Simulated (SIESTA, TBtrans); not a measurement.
# Green-function transport: 5 layers of MgO(001) between ordered FeCo, Co at both faces (100) leads (relaxed at zero bias, lead layers held)

A study of how the conductance of 5 layers of MgO(001) between ordered FeCo, Co at both faces (100) leads (relaxed at zero bias, lead layers held) changes with the level of theory. The current runs along the third cell vector; the first and last atoms are layers of the leads.

Calculated with SIESTA 5.4.2 and TBtrans 5.4.2; PBE, numerical atomic orbitals (DZP), PseudoDojo norm-conserving files converted to PSML; other levels are named step by step, in the first sound run; inputs show where later runs differ.

## Step 1: The starting structure

The cell holds 27 atoms: 8 Fe, 9 Co, 5 O and 5 Mg. Its edges and angles: a = 2.857 Å, b = 2.857 Å, c = 35.576 Å, α = 90.0°, β = 90.0°, γ = 90.0°. Regions: left electrode layer, 6 atoms (3 Fe and 3 Co); scattering region, 15 atoms (2 Fe, 3 Co, 5 O and 5 Mg); right electrode layer, 6 atoms (3 Fe and 3 Co). The structure's axis is c.

## Step 2: Relaxing the channel

Contact distances set the coupling to the leads, so they are relaxed before any transport step; the lead layers are held so that they stay copies of the electrode cell.

Contents of RELAX.fdf:

```
SystemLabel RELAX
NumberOfAtoms 27
NumberOfSpecies 4
%block ChemicalSpeciesLabel
  1 26 Fe
  2 27 Co
  3 8 O
  4 12 Mg
%endblock ChemicalSpeciesLabel
LatticeConstant 1.0 Ang
%block LatticeVectors
  2.857000 0.000000 0.000000
  0.000000 2.857000 0.000000
  0.000000 0.000000 35.576000
%endblock LatticeVectors
AtomicCoordinatesFormat Ang
%block AtomicCoordinatesAndAtomicSpecies
  0.000000 0.000000 0.714250 1
  1.428500 1.428500 2.142750 2
  0.000000 0.000000 3.571250 1
  1.428500 1.428500 4.999750 2
  0.000000 0.000000 6.428250 1
  1.428500 1.428500 7.856750 2
  0.000000 0.000000 9.285250 1
  1.428500 1.428500 10.713750 2
  1.428500 1.428500 12.713750 3
  0.000000 0.000000 12.713750 4
  0.000000 0.000000 14.893750 3
  1.428500 1.428500 14.893750 4
  1.428500 1.428500 17.073750 3
  0.000000 0.000000 17.073750 4
  0.000000 0.000000 19.253750 3
  1.428500 1.428500 19.253750 4
  1.428500 1.428500 21.433750 3
  0.000000 0.000000 21.433750 4
  1.428500 1.428500 23.433750 2
  0.000000 0.000000 24.862250 1
  1.428500 1.428500 26.290750 2
  0.000000 0.000000 27.719250 1
  1.428500 1.428500 29.147750 2
  0.000000 0.000000 30.576250 1
  1.428500 1.428500 32.004750 2
  0.000000 0.000000 33.433250 1
  1.428500 1.428500 34.861750 2
%endblock AtomicCoordinatesAndAtomicSpecies
%block DM.InitSpin
  1 2.60
  2 1.80
  3 2.60
  4 1.80
  5 2.60
  6 1.80
  7 2.60
  8 1.80
  19 1.80
  20 2.60
  21 1.80
  22 2.60
  23 1.80
  24 2.60
  25 1.80
  26 2.60
  27 1.80
%endblock DM.InitSpin
XC.Functional GGA
XC.Authors PBE
PAO.BasisSize DZP
PAO.EnergyShift 0.01 Ry
PAO.SplitNorm 0.15
Mesh.Cutoff 200 Ry
ElectronicTemperature 1200 K
Spin polarized
MaxSCFIterations 100
SCF.MustConverge false
SCF.DM.Tolerance 0.001
SCF.H.Tolerance 0.01 eV
SCF.Mixer.Method Pulay
SCF.Mixer.Weight 0.1
SCF.Mixer.History 8
WriteMullikenPop 1
%block kgrid.MonkhorstPack
  4 0 0 0.0
  0 4 0 0.0
  0 0 1 0.0
%endblock kgrid.MonkhorstPack
Diag.ParallelOverK true
MD.TypeOfRun Broyden
MD.Steps 14
MD.MaxForceTol 0.1 eV/Ang
MD.MaxDispl 0.15 Ang
Geometry.Must.Converge false
WriteForces true
WriteMDXmol true
%block Geometry.Constraints
  atom [1 -- 6]
  atom [22 -- 27]
%endblock Geometry.Constraints
```

On the command line:

```console
OMP_NUM_THREADS=1 mpirun -n 4 siesta RELAX.fdf > relax.out
```

The log of the run:

```text
[set-up: chosen lines alone; mixer, timer, moment and ruler lines and repeats of a warning are left out throughout]
                           *  WELCOME TO SIESTA  *
reinit: Reading from file RELAX.fdf
reinit: System Label: RELAX
Semicore shell(s) with  8 electrons included in the valence for Fe
Semicore shell(s) with  8 electrons included in the valence for Co
Semicore shell(s) with  8 electrons included in the valence for Mg
%block PAO.Basis                 # Define Basis set
# WARNING: This information might be incomplete!
Fe                    5                    # Species label, number of l-shells
 n=3   0   1                         # n, l, Nzeta
   2.379
   1.000
 n=4   0   2                         # n, l, Nzeta
   6.575      4.796
   1.000      1.000
 n=3   1   1                         # n, l, Nzeta
   2.635
   1.000
 n=4   1   1                         # n, l, Nzeta
   6.575
   1.000
 n=3   2   2                         # n, l, Nzeta
   4.098      2.575
   1.000      1.000
Co                    5                    # Species label, number of l-shells
 n=3   0   1                         # n, l, Nzeta
   2.290
   1.000
 n=4   0   2                         # n, l, Nzeta
   6.393      4.640
   1.000      1.000
 n=3   1   1                         # n, l, Nzeta
   2.537
   1.000
 n=4   1   1                         # n, l, Nzeta
   6.393
   1.000
 n=3   2   2                         # n, l, Nzeta
   3.921      2.439
   1.000      1.000
O                     2                    # Species label, number of l-shells
 n=2   0   2                         # n, l, Nzeta
   3.532      2.299
   1.000      1.000
 n=2   1   2 P   1                   # n, l, Nzeta, Polarization, NzetaPol
   4.300      2.782
   1.000      1.000
Mg                    4                    # Species label, number of l-shells
 n=2   0   1                         # n, l, Nzeta
   2.332
   1.000
 n=3   0   2                         # n, l, Nzeta
   7.124      5.248
   1.000      1.000
 n=2   1   1                         # n, l, Nzeta
   2.593
   1.000
 n=3   1   1                         # n, l, Nzeta
   7.124
   1.000
%endblock PAO.Basis
siesta: System type = bulk
initatomlists: Number of atoms, orbitals, and projectors:     27   433   411
redata: Spin configuration                          = collinear
redata: Mesh Cutoff                                 =   200.0000 Ry
redata: Max. number of SCF Iter                     =      100
Total number of electrons:   361.000000
siesta: k-grid: Number of k-points = 11
  [ 1 -- 6 ]
  [ 22 -- 27 ]
                        Begin Broyden opt. move =      0
Attempting to read DM from file... Failed...
InitMesh: MESH = 30 x 30 x 320 = 288000
InitMesh: Mesh cutoff (required, used) =   200.000   223.608 Ry
[...]
iscf     Eharris(eV)        E_KS(eV)     FreeEng(eV)     dDmax    Ef(eV) dHmax(eV)
   scf:    1   -74721.967092   -74983.215733   -74983.733033  0.704479 -1.771139 64.691004
   scf:    2    -9294.827114   -53616.527066   -53616.939529  1.070578 -3.772719**********
   scf:    3   -63402.646658   -74028.782303   -74029.574379  1.012086 -2.821671324.540626
   scf:    4   -75003.732287   -74854.996446   -74855.602654  0.470243 -2.760716103.624411
   scf:    5   -75108.499337   -75034.313719   -75034.719314  0.154224 -3.336597 49.282957
   scf:    6   -75006.933294   -75037.028344   -75037.433924  0.031717 -3.404147 52.938799
   scf:    7   -75086.675643   -75076.480680   -75076.877264  0.124311 -3.756864 12.754433
   scf:    8   -75071.162671   -75079.231855   -75079.664919  0.058093 -3.884346 16.412471
   scf:    9   -75031.498965   -75061.582924   -75062.132937  0.097113 -3.931553 39.868076
   scf:   10   -75076.580435   -75072.248367   -75072.750877  0.070259 -3.946786 27.448075
   scf:   11   -75074.986735   -75083.250955   -75083.634157  0.092444 -3.756435  9.324350
   scf:   12   -75083.819129   -75084.313447   -75084.717066  0.054161 -3.819588  8.205773
[... 157 or more further cycles, with the geometry moves between them ...]
   scf:    7   -75085.727584   -75085.596562   -75085.928751  0.005597 -4.219551  4.288350
   scf:    8   -75085.662338   -75085.631404   -75085.964163  0.000587 -4.216723  3.697472
   scf:    9   -75085.666843   -75085.709295   -75086.046024  0.007570 -4.196513  1.440844
   scf:   10   -75085.718580   -75085.714198   -75086.050869  0.000789 -4.192535  1.246064
   scf:   11   -75085.612558   -75085.697014   -75086.032274  0.005842 -4.148235  2.075699
   scf:   12   -75085.735636   -75085.728409   -75086.064715  0.003115 -4.145823  0.350782
   scf:   13   -75085.729241   -75085.729290   -75086.065960  0.000770 -4.144761  0.079212
   scf:   14   -75085.726800   -75085.728587   -75086.065527  0.001162 -4.145163  0.188556
   scf:   15   -75085.729949   -75085.729564   -75086.066176  0.000648 -4.141391  0.047687
   scf:   16   -75085.729758   -75085.729703   -75086.066172  0.000206 -4.141154  0.044994
   scf:   17   -75085.729599   -75085.729671   -75086.066201  0.000171 -4.141242  0.021956
   scf:   18   -75085.729715   -75085.729698   -75086.066211  0.000087 -4.141002  0.004949
SCF Convergence by DM+H criterion
max |DM_out - DM_in|         :     0.0000866217
max |H_out - H_in|      (eV) :     0.0049488150
SCF cycle converged after 18 iterations
[...]
siesta: E_KS(eV) =           -75085.7297
[...]
Max    0.088891    constrained
[...]
outcoor: Relaxed atomic coordinates (Ang):
[...]
siesta: Final energy (eV):
siesta:  Band Struct. =  -13082.590341
siesta:       Kinetic =   35346.086101
siesta:       Hartree =   57127.960749
siesta:         Edftu =       0.000000
siesta:       Eso     =       0.000000
siesta:    Ext. field =       0.000000
siesta:         Exch. =  -11787.569067
siesta:         Corr. =    -620.111300
siesta:     Bulk bias =       0.000000
siesta:   Exch.-corr. =  -12407.680367
siesta:  Ion-electron = -151582.509468
siesta:       Ion-ion =   -3569.586714
siesta:       Ekinion =       0.000000
siesta: D3 dispersion =       0.000000
siesta:         Total =  -75085.729698
siesta:         Fermi =      -4.141002
siesta: Atomic forces (eV/Ang):
siesta:      1   -0.000000    0.000000    0.008374
siesta:      2    0.000000   -0.000000   -0.032575
siesta:      3   -0.000000    0.000000    0.003259
siesta:      4    0.000000   -0.000000   -0.009139
siesta:      5   -0.000000    0.000000    0.140318
siesta:      6   -0.000000    0.000000   -0.324739
siesta:      7    0.000001   -0.000000   -0.083524
siesta:      8   -0.000001    0.000001   -0.003651
siesta:      9   -0.000000   -0.000000   -0.010604
siesta:     10    0.000001   -0.000000    0.006953
siesta:     11   -0.000000    0.000001   -0.050891
siesta:     12    0.000001    0.000000   -0.016764
siesta:     13    0.000000    0.000000   -0.015027
siesta:     14   -0.000001    0.000001   -0.000872
siesta:     15   -0.000000   -0.000000    0.042619
siesta:     16    0.000000    0.000000    0.021032
siesta:     17   -0.000000    0.000000    0.019349
siesta:     18   -0.000000   -0.000000    0.023678
siesta:     19    0.000000   -0.000000    0.072638
siesta:     20   -0.000000   -0.000000    0.088891
siesta:     21   -0.000000    0.000003    0.048933
siesta:     22    0.000000   -0.000000   -0.022523
siesta:     23   -0.000000   -0.000000    0.069234
siesta:     24    0.000000    0.000000   -0.020254
siesta:     25   -0.000000    0.000000    0.004496
siesta:     26    0.000000    0.000000   -0.024986
siesta:     27   -0.000000   -0.000000   -0.002765
siesta: ----------------------------------------
siesta:    Tot    0.000000    0.000004   -0.068538
[...]
WARNING: BASIS_ENTHALPY and BASIS_HARRIS_ENTHALPY files are deprecated. They will be removed in future releases.
[...]
Mulliken Atomic Populations:
Atom #   charge [q] valence [e]      Sz [e]  Species
     1     0.007293   15.992707    2.975671  Fe
     2    -0.008512   17.008512    1.777183  Co
     3     0.008063   15.991937    2.972291  Fe
     4    -0.007764   17.007764    1.762409  Co
     5     0.004141   15.995859    2.949154  Fe
     6     0.032963   16.967037    1.705324  Co
     7    -0.110498   16.110498    2.840246  Fe
     8     0.110416   16.889584    1.678206  Co
     9    -0.918365    6.918365    0.022683  O
    10     0.888745    9.111255   -0.053719  Mg
    11    -1.009568    7.009568    0.001080  O
    12     1.009329    8.990671    0.003724  Mg
    13    -1.020099    7.020099    0.000091  O
    14     1.012820    8.987180    0.000043  Mg
    15    -1.013524    7.013524    0.001122  O
    16     1.011769    8.988231    0.003725  Mg
    17    -0.917526    6.917526    0.023096  O
    18     0.891680    9.108320   -0.052550  Mg
    19     0.110441   16.889559    1.689427  Co
    20    -0.102166   16.102166    2.851832  Fe
    21     0.030775   16.969225    1.707504  Co
    22    -0.006764   16.006764    2.935845  Fe
    23    -0.004977   17.004977    1.756776  Co
    24     0.009584   15.990416    2.971244  Fe
    25    -0.008757   17.008757    1.776430  Co
    26     0.008015   15.991985    2.975055  Fe
    27    -0.007514   17.007514    1.779729  Co
-------------------------------------------
 Total    -0.000000               39.053621
[...]
Job completed
Job completed
```

Elapsed: 8 min, on 4 MPI ranks of Arm Neoverse V2, shared host; peak memory 1.2 GiB.

Step by step:

| step | energy less that of the first step (eV) |
| --- | --- |
| 1 | 0.0000 |
| 2 | -0.2268 |
| 3 | -0.3318 |
| 4 | -0.3522 |
| 5 | -0.3541 |
| 6 | -0.3619 |

The atoms that moved most (Å):

```csv
atom,dx,dy,dz,length
Co19,0.000,0.000,0.143,0.143
Co8,0.000,0.000,-0.143,0.143
Mg10,0.000,0.000,-0.043,0.043
Co21,0.000,0.000,0.036,0.036
Mg18,0.000,0.000,0.030,0.030
O17,0.000,0.000,-0.028,0.028
O9,0.000,0.000,0.022,0.022
Fe7,0.000,0.000,0.020,0.020
```

Final coordinates:

```xyz
27
Lattice="2.8570 0.0000 0.0000 0.0000 2.8570 0.0000 0.0000 0.0000 35.5760" Properties=species:S:1:pos:R:3 pbc="T T T"
Fe    0.0000    0.0000    0.7143
Co    1.4285    1.4285    2.1428
Fe    0.0000    0.0000    3.5713
Co    1.4285    1.4285    4.9998
Fe    0.0000    0.0000    6.4283
Co    1.4285    1.4285    7.8568
Fe    0.0000    0.0000    9.3057
Co    1.4285    1.4285   10.5708
O     1.4285    1.4285   12.7360
Mg    0.0000    0.0000   12.6705
O     0.0000    0.0000   14.8982
Mg    1.4285    1.4285   14.9005
O     1.4285    1.4285   17.0754
Mg    0.0000    0.0000   17.0758
O     0.0000    0.0000   19.2472
Mg    1.4285    1.4285   19.2371
O     1.4285    1.4285   21.4055
Mg    0.0000    0.0000   21.4634
Co    1.4285    1.4285   23.5768
Fe    0.0000    0.0000   24.8429
Co    1.4285    1.4285   26.3264
Fe    0.0000    0.0000   27.7193
Co    1.4285    1.4285   29.1478
Fe    0.0000    0.0000   30.5763
Co    1.4285    1.4285   32.0048
Fe    0.0000    0.0000   33.4333
Co    1.4285    1.4285   34.8618
```

Numbers from this step:

```yaml
free_energy: -75086.0662 eV
fermi_energy: -4.141 eV
orbitals: 433
largest_force_component_on_a_free_atom: 0.08889 eV/Å
geometry_steps: 7
```

Mulliken moment by element, in μB:

| element | atoms | mean | spread (r.m.s.) | least | largest |
| --- | --- | --- | --- | --- | --- |
| Fe | 8 | 2.93 | 0.05 | 2.84 | 2.98 |
| Co | 9 | 1.74 | 0.04 | 1.68 | 1.78 |
| O | 5 | 0.01 | 0.01 | 0.00 | 0.02 |
| Mg | 5 | -0.02 | 0.03 | -0.05 | 0.00 |

The atoms farthest from the mean of their element:

```
atom        x, y, z (Å)  Mulliken moment (μB)
 Fe7   0.00, 0.00, 9.31                  2.84
Fe20  0.00, 0.00, 24.84                  2.85
 Co8  1.43, 1.43, 10.57                  1.68
Co19  1.43, 1.43, 23.58                  1.69
Co27  1.43, 1.43, 34.86                  1.78
Fe26  0.00, 0.00, 33.43                  2.98
 Fe1   0.00, 0.00, 0.71                  2.98
 Co2   1.43, 1.43, 2.14                  1.78
```

The path lists 6 of the run's 7 geometries; the energy of the last one is missing from the table. From the first geometry to the last the energy changes by -0.366 eV.

(Part 1 of 5 ends here.)

[Logs are printed without paths, hosts, clocks, repeated set-up lines and the standing remarks that a program may print on its own settings, such as how far it seeks lower states.]

[Hosts, paths, dates, database ids (printed as entryN), source tags and the programs' standing remarks are cut or masked in the printed files.]

[The hand estimate by Mott's formula is printed only where it lies within 25 % of the full integral.]
